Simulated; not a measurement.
# Te on Pt(111): change of the work function

How does Te on the fcc site change the work function of Pt(111) as the layer fills?

Program: an electronic-structure code. Level of theory: plane-wave DFT, RPBE, built-in PAW, in the first sound run; inputs show where later runs differ. Results are calculated unless marked as measured.

Most raw output is cut from this account.

**1. The starting structure**

The cell holds 4 atoms: 4 Pt. Cell: a = 2.772 Å, b = 2.772 Å, c = 24.790 Å, α = 90.0°, β = 90.0°, γ = 60.0°. Vacuum lies along c.

**2. The clean slab**

The bare slab comes first, as the zero from which every change is counted. The two lowest layers are held at bulk places and the upper ones relax. The dipole correction removes the false field that a one-sided slab makes across the periodic vacuum, so each face gets a flat vacuum level of its own.

input.yaml reads:

```yaml
crystal:
  lattice:
    - [2.7718585823, 0.0, 0.0]
    - [1.3859292911, 2.4004999479, 0.0]
    - [0.0, 0.0, 24.7896391657]
  atoms:
    - { symbol: Pt, position: [0.0, 0.0, 0.3630549013] }
    - { symbol: Pt, position: [0.3333333333, 0.3333333333, 0.4543516338] }
    - { symbol: Pt, position: [0.6666666667, 0.6666666667, 0.5456483662] }
    - { symbol: Pt, position: [0.0, 0.0, 0.6369450987] }
kpoints:
  mp_grid: { grid: [12, 12, 1] }
hamiltonian:
  xc: rpbe
scf:
  occupations: { method: fermi_dirac, width: 0.1 }
  convergence: { dr2_threshold: 1.0e-08 }
efield:
  axis: 3
  dipole_correction: true
  ramp_position: 0.97
  ramp_width: 0.06
relax:
  f_tol: 0.02
  max_steps: 60
  constraints: [{ sites: [0, 1] }]
output:
  write_potential: true
  write_density: true
  volumetric_format: npy
```

Command:

```
dft run input.yaml --threads 4 --pin off --max-ram 12288MiB --backend cpu --events-out ev --progress --plain --runs-dir out
```

The job ended after 19 s (4 threads of Arm Neoverse V1, shared host; peak memory 0.49 GiB).

The steps of the relaxation:

```csv
step,energy less that of the first step (eV),largest force component (eV/Å)
1,0.0000,0.6710
2,-0.0429,0.3254
3,-0.0483,0.0308
4,-0.0484,0.0015
```

Forces are held to the 6 operations that the run works with; a distortion that breaks them can't arise in this run.

The atoms that moved most (Å):

| atom | dx | dy | dz | length |
| --- | --- | --- | --- | --- |
| Pt4 | 0.000 | 0.000 | 0.177 | 0.177 |
| Pt3 | 0.000 | 0.000 | 0.074 | 0.074 |

The relaxed structure:

```xyz
4
Lattice="2.7719 0.0000 0.0000 1.3859 2.4005 0.0000 0.0000 0.0000 24.7896" Properties=species:S:1:pos:R:3
Pt    0.0000    0.0000    9.0000
Pt    1.3859    0.8002   11.2632
Pt    2.7719    1.6003   13.6009
Pt    0.0000    0.0000   15.9666
```

Numbers from this step:

- energy at zero smearing: -50146.1556 eV
- work function, upper face: 5.562 eV
- work function, lower face: 5.517 eV
- dipole along the normal: -0.001679 e·Å
- step between the vacuum levels: 0.04565 eV

Running mean over 2.263 Å of the planar mean; the ramp of the sawtooth is left out. The electron's electrostatic potential energy less the Fermi level by z:

z (Å), electron's electrostatic potential energy less the Fermi level (eV) and a bar from the least value:
```
      3.5        5.5 ##############################
      4.0        5.5 ##############################
      4.5        5.5 ##############################
      5.0        5.5 ##############################
      5.5        5.5 ##############################
      6.0        5.5 ##############################
      6.5        5.3 #############################
      7.0        4.5 ############################
      7.5        1.1 ######################
      8.0       -5.1 ############
      8.5      -10.0 ####
      9.0      -11.7 #
      9.5      -12.0 
     10.0      -12.1 
     10.5      -12.2 
     11.0      -12.2 
     11.5      -12.1 
     12.0      -11.6 #
     12.5      -11.3 ##
     13.0      -11.7 #
     13.5      -12.1 
     14.0      -11.7 #
     14.5      -10.9 ##
     15.0      -10.8 ##
     15.5      -11.4 #
     16.0      -11.4 #
     16.5       -9.7 ####
     17.0       -4.6 #############
     17.5        1.5 #######################
     18.0        4.6 ############################
     18.5        5.3 ##############################
     19.0        5.5 ##############################
     19.5        5.5 ##############################
     20.0        5.6 ##############################
     20.5        5.6 ##############################
     21.0        5.6 ##############################
     21.5        5.6 ##############################
```

The relaxation took 4 steps and lowered the energy by 0.048 eV; the largest force on the free atoms ends at 0.0015 eV/Å.

The work function of the upper face is 5.56 eV.

**3. The covered slab, k-mesh 6×6×1, coverage 0.25 ML**

System of this step: Te/Pt(111). The cell holds 17 atoms: 16 Pt and 1 Te. Cell: a = 5.544 Å, b = 5.544 Å, c = 27.357 Å, α = 90.0°, β = 90.0°, γ = 60.0°. Vacuum lies along c.

The clean slab as it ended is repeated in the plane and the adsorbate is set on one face; the cell's size fixes the coverage, and the k-mesh shrinks with it to keep the sampling density about even. Adsorbate and upper layers relax, since the dipole depends on the height.

input.yaml reads:

```yaml
crystal:
  lattice:
    - [5.5437171645, 1.0e-10, 0.0]
    - [2.7718585822, 4.8009998959, 0.0]
    - [0.0, 0.0, 27.3574302201]
  atoms:
    - { symbol: Pt, position: [0.0, 0.0, 0.3289782676] }
    - { symbol: Pt, position: [0.1666666667, 0.1666666667, 0.4117058132] }
    - { symbol: Pt, position: [0.3333333333, 0.3333333333, 0.4971549242] }
    - { symbol: Pt, position: [0.0, 0.0, 0.5836294307] }
    - { symbol: Pt, position: [0.0, 0.5, 0.3289782676] }
    - { symbol: Pt, position: [0.1666666667, 0.6666666667, 0.4117058132] }
    - { symbol: Pt, position: [0.3333333333, 0.8333333333, 0.4971549242] }
    - { symbol: Pt, position: [0.0, 0.5, 0.5836294307] }
    - { symbol: Pt, position: [0.5, 0.0, 0.3289782676] }
    - { symbol: Pt, position: [0.6666666667, 0.1666666667, 0.4117058132] }
    - { symbol: Pt, position: [0.8333333333, 0.3333333333, 0.4971549242] }
    - { symbol: Pt, position: [0.5, 0.0, 0.5836294307] }
    - { symbol: Pt, position: [0.5, 0.5, 0.3289782676] }
    - { symbol: Pt, position: [0.6666666667, 0.6666666667, 0.4117058132] }
    - { symbol: Pt, position: [0.8333333333, 0.8333333333, 0.4971549242] }
    - { symbol: Pt, position: [0.5, 0.5, 0.5836294307] }
    - { symbol: Te, position: [0.1666666667, 0.1666666667, 0.6710217324] }
kpoints:
  mp_grid: { grid: [6, 6, 1] }
hamiltonian:
  xc: rpbe
scf:
  occupations: { method: fermi_dirac, width: 0.1 }
  convergence: { dr2_threshold: 1.0e-08 }
efield:
  axis: 3
  dipole_correction: true
  ramp_position: 0.97
  ramp_width: 0.06
relax:
  f_tol: 0.02
  max_steps: 60
  constraints: [{ sites: [0, 1, 4, 5, 8, 9, 12, 13] }]
output:
  bader: true
  dos: { projected: true, e_range: [-8, 4] }
  write_potential: true
  write_density: true
  volumetric_format: npy
  elf: true
```

Run time: 3.7 min. Hardware: 4 threads; peak memory 3.2 GiB; 15 min of CPU time.

Step by step:

```csv
step,energy less that of the first step (eV),largest force component (eV/Å)
1,0.0000,2.3981
2,-0.5054,1.2131
3,-0.5467,1.2618
4,-0.5999,0.0668
5,-0.6007,0.0168
```

Forces are held to the 6 operations that the run works with; a distortion that breaks them can't arise in this run.

The atoms that moved most (Å):

| atom | dx | dy | dz | length |
| --- | --- | --- | --- | --- |
| Te17 | 0.000 | 0.000 | -0.306 | 0.306 |
| Pt15 | 0.000 | 0.000 | 0.094 | 0.094 |
| Pt4 | -0.040 | -0.023 | 0.076 | 0.089 |
| Pt12 | 0.040 | -0.023 | 0.076 | 0.089 |
| Pt8 | 0.000 | 0.046 | 0.076 | 0.089 |
| Pt16 | 0.000 | 0.000 | -0.035 | 0.035 |

Final coordinates:

```xyz
17
Lattice="5.5437 0.0000 0.0000 2.7719 4.8010 0.0000 0.0000 0.0000 27.3574" Properties=species:S:1:pos:R:3
Pt    0.0000    0.0000    9.0000
Pt    1.3859    0.8002   11.2632
Pt    2.7692    1.5988   13.6012
Pt   -0.0399   -0.0230   16.0427
Pt    1.3859    2.4005    9.0000
Pt    2.7719    3.2007   11.2632
Pt    4.1578    4.0039   13.6012
Pt    1.3859    2.4465   16.0427
Pt    2.7719    0.0000    9.0000
Pt    4.1578    0.8002   11.2632
Pt    5.5464    1.5988   13.6012
Pt    2.8117   -0.0230   16.0427
Pt    4.1578    2.4005    9.0000
Pt    5.5437    3.2007   11.2632
Pt    6.9296    4.0008   13.6949
Pt    4.1578    2.4005   15.9320
Te    1.3859    0.8002   18.0519
```

This step gave:

```yaml
energy_at_zero_smearing: -207575.0255 eV
work_function_upper_face: 4.074 eV
work_function_lower_face: 5.543 eV
dipole_along_the_normal: 0.2160 e·Å
step_between_the_vacuum_levels: -1.469 eV
```

Running mean over 2.263 Å of the planar mean; the ramp of the sawtooth is left out. Electron's electrostatic potential energy less the Fermi level against z:

```
z (Å)  electron's electrostatic potential energy less the Fermi level (eV)
    4                                                                 5.54
    5                                                                 5.54
    6                                                                 5.48
    7                                                                 4.48
    8                                                                -5.05
    9                                                                -11.6
   10                                                                -12.1
   11                                                                -12.2
   12                                                                -11.4
   13                                                                -11.5
   14                                                                -11.8
   15                                                                -10.7
   16                                                                -12.0
   17                                                                -6.98
   18                                                                 1.22
   19                                                                 2.68
   20                                                                 3.66
   21                                                                 4.05
   22                                                                 4.07
   23                                                                 4.07
   24                                                                 4.07
```

The density of states has structure finer than the step of the table below, so its rows give means over 0.25 eV, whole bins alone (the curve runs from -8 to 1.98 eV). Peaks (eV: height): -3.880: 38.5, -3.700: 41.6, -3.220: 42.7, -3.100: 40.7, -3.010: 54.4, -2.170: 38.7, -2.080: 42.9.

Density of states against energy, zero at the Fermi level; means over each step:

energy (eV), density of states (states/eV a cell) and a bar:
```
    -7.75        2.8 #
    -7.50        2.1 
    -7.25        2.7 #
    -7.00        3.8 ##
    -6.75        7.1 #####
    -6.50       10.6 ########
    -6.25       17.3 ##############
    -6.00       18.5 ################
    -5.75       24.1 #####################
    -5.50       23.2 ####################
    -5.25       17.0 ##############
    -5.00       21.4 ##################
    -4.75       17.8 ###############
    -4.50       21.4 ##################
    -4.25       23.3 ####################
    -4.00       26.1 #######################
    -3.75       28.5 #########################
    -3.50       25.7 ######################
    -3.25       31.2 ############################
    -3.00       33.7 ##############################
    -2.75       24.8 ######################
    -2.50       19.8 #################
    -2.25       22.1 ###################
    -2.00       26.9 ########################
    -1.75       22.9 ####################
    -1.50       26.3 #######################
    -1.25       25.5 ######################
    -1.00       25.2 ######################
    -0.75       22.3 ###################
    -0.50       23.0 ####################
    -0.25       28.6 #########################
     0.00       29.0 ##########################
     0.25       20.1 #################
     0.50        9.8 #######
     0.75        6.0 ####
     1.00        5.3 ###
     1.25        4.3 ##
     1.50        4.4 ##
     1.75        5.6 ###
```

Projected DOS per atom over height of the atomic layer and energy from the Fermi level. Layers: Pt4 Pt4 Pt4 Pt4 Te from below.

Ten even steps from '_' (0.07 states/eV) to '@' (2.36 states/eV), each cell a mean:
```
________..
________..
....____..
::::::--++
##%%##==--
##**++==..
**++==**..
##==**##..
**--****::
**====**::
%%++**++::
@@####%%::
**####%%==
==++##**==
--====++--
--====++::
++##**==..
--**++==..
..==--::__
__......__
__________
__________
```
Columns: height of the atomic layer (Å) from 9 to 18.1 (not evenly spaced); rows upwards: energy from the Fermi level (eV) from -7.96 to 1.95.

Electrostatic potential energy in the ca plane at fractional y = 0.167, with atoms of Pt and Te within 0.2 Å of it. With pseudopotentials it is smooth inside the atoms' cores, unlike the true potential.

Ten even steps from '0' (-46 eV) to '9' (10 eV), each cell a mean:
```
35899888998644689864578888899999999999999999
36899888998644689864579999999999999999999999
67897535799866899876789999999999999999999999
88984000489988999998899999999999999999999999
99972000279999999999999999999999999999999999
99983000279999999999999999999999999999999999
78886202689888899987889999999999999999999999
46898777898755789865589999999999999999999999
35899888998633689864479999999999999999999999
56898767898755789876688766789999999999999999
78986202689877899988887677668999999999999999
99983000279999999999986799958999999999999999
99972000279999999999986799968999999999999999
88984000489988999998887699768999999999999999
67898535799866899977788656679999999999999999
```
Columns run along c (16.0 Å, from fractional 0.33 to 0.92 of the cell; values clipped at the 3rd and 97th percentile), rows up along a (5.5 Å). Atoms in or near the plane, at fractional coordinates: Pt at (0.41, 0.17), Pt at (0.41, 0.67), Te at (0.66, 0.17).

Valence density in the ca plane at fractional y = 0.167, with atoms of Pt and Te within 0.2 Å of it. It is the smooth field of the valence electrons, not physical close to the nuclei.

Ten steps, logarithmic in the rise over the least value, from '0' (0 e/Å³) to '9' (14 e/Å³), each cell a mean:
```
54322232222455422345532222210000000000000000
54322232222455422345532111000000000000000000
43223565322344322234431100000000000000000000
22235787532222211222221000000000000000000000
22236898632222111122211000000000000000000000
22236898632222211122211000000000000000000000
33224676422233221233321000000000000000000000
54322343222355322345432110000000000000000000
54322222222455422345532211110000000000000000
54322343222455322234432333321000000000000000
33224676422333221223323466532000000000000000
22236898632222211122223699742100000000000000
22236898632222111112223699842100000000000000
32235787532222211122223578632100000000000000
43223555322344321234333344321000000000000000
```
Columns run along c (16.0 Å, from fractional 0.33 to 0.92 of the cell), rows up along a (5.5 Å). Atoms in or near the plane, at fractional coordinates: Pt at (0.41, 0.17), Pt at (0.41, 0.67), Te at (0.66, 0.17).

ELF in the ca plane at fractional y = 0.167, with atoms of Pt and Te within 0.2 Å of it. It is the smooth field of the valence electrons, not physical close to the nuclei.

Ten even steps from '0' (0.00) to '9' (0.78), each cell a mean:
```
54322333223455432344544677898641000000000000
54322333223455432345543456665320000000000000
33333555333344322334433222222100000000000000
33335787533333222233332110000000000000000000
33335888633333211223332100000000000000000000
33335888633333221233332100000000000000000000
33334676433333322233332211110000000000000000
44323343323444322344443334443210000000000000
54322333223455432345544567887531000000000000
44323343323444322334435666799852100000000000
33334676433333322233345533589963100000000000
33335888633333211223344300279974100000000000
33335888633333211122344200169974100000000000
33335787533333221223345421479974100000000000
43333455333344322333335555789863100000000000
```
Columns run along c (16.0 Å, from fractional 0.33 to 0.92 of the cell), rows up along a (5.5 Å). Atoms in or near the plane, at fractional coordinates: Pt at (0.41, 0.17), Pt at (0.41, 0.67), Te at (0.66, 0.17).

The relaxation took 5 steps and lowered the energy by 0.60 eV; the largest force on the free atoms ends at 0.017 eV/Å.

By hand: a sheet of dipoles makes a step −p/(ε₀A) in the electron's potential. With e/ε₀ = 180.95 V·Å, p = 0.2160 e·Å and A = 26.62 Å², that is −180.95 × (0.2160) / 26.62 = -1.469 eV, and the two vacuum levels of the run differ by -1.469 eV.

The covered face has 4.07 eV, -1.49 eV against the clean one; the bare back face has moved by +0.03 eV, a measure of how thin the slab is.

(Continued in part 2 of 2.)

[Logs are printed without paths, hosts, clocks, repeated set-up lines and the standing remarks that a program may print on its own settings, such as how far it seeks lower states.]

[Hosts, paths, dates, database ids (printed as entryN), source tags and the programs' standing remarks are cut or masked in the printed files.]

[Maps of the electrostatic potential energy from the program leave out the sawtooth potential of an applied field or a dipole correction, so their vacuum need not be flat; planar profiles and work functions include it.]

[The density of states shown here was stored with 400 of the rows of the run's finer table, so its peaks can read low, often by over a quarter, or be missed, and its means over a window can be off by a tenth or more.]
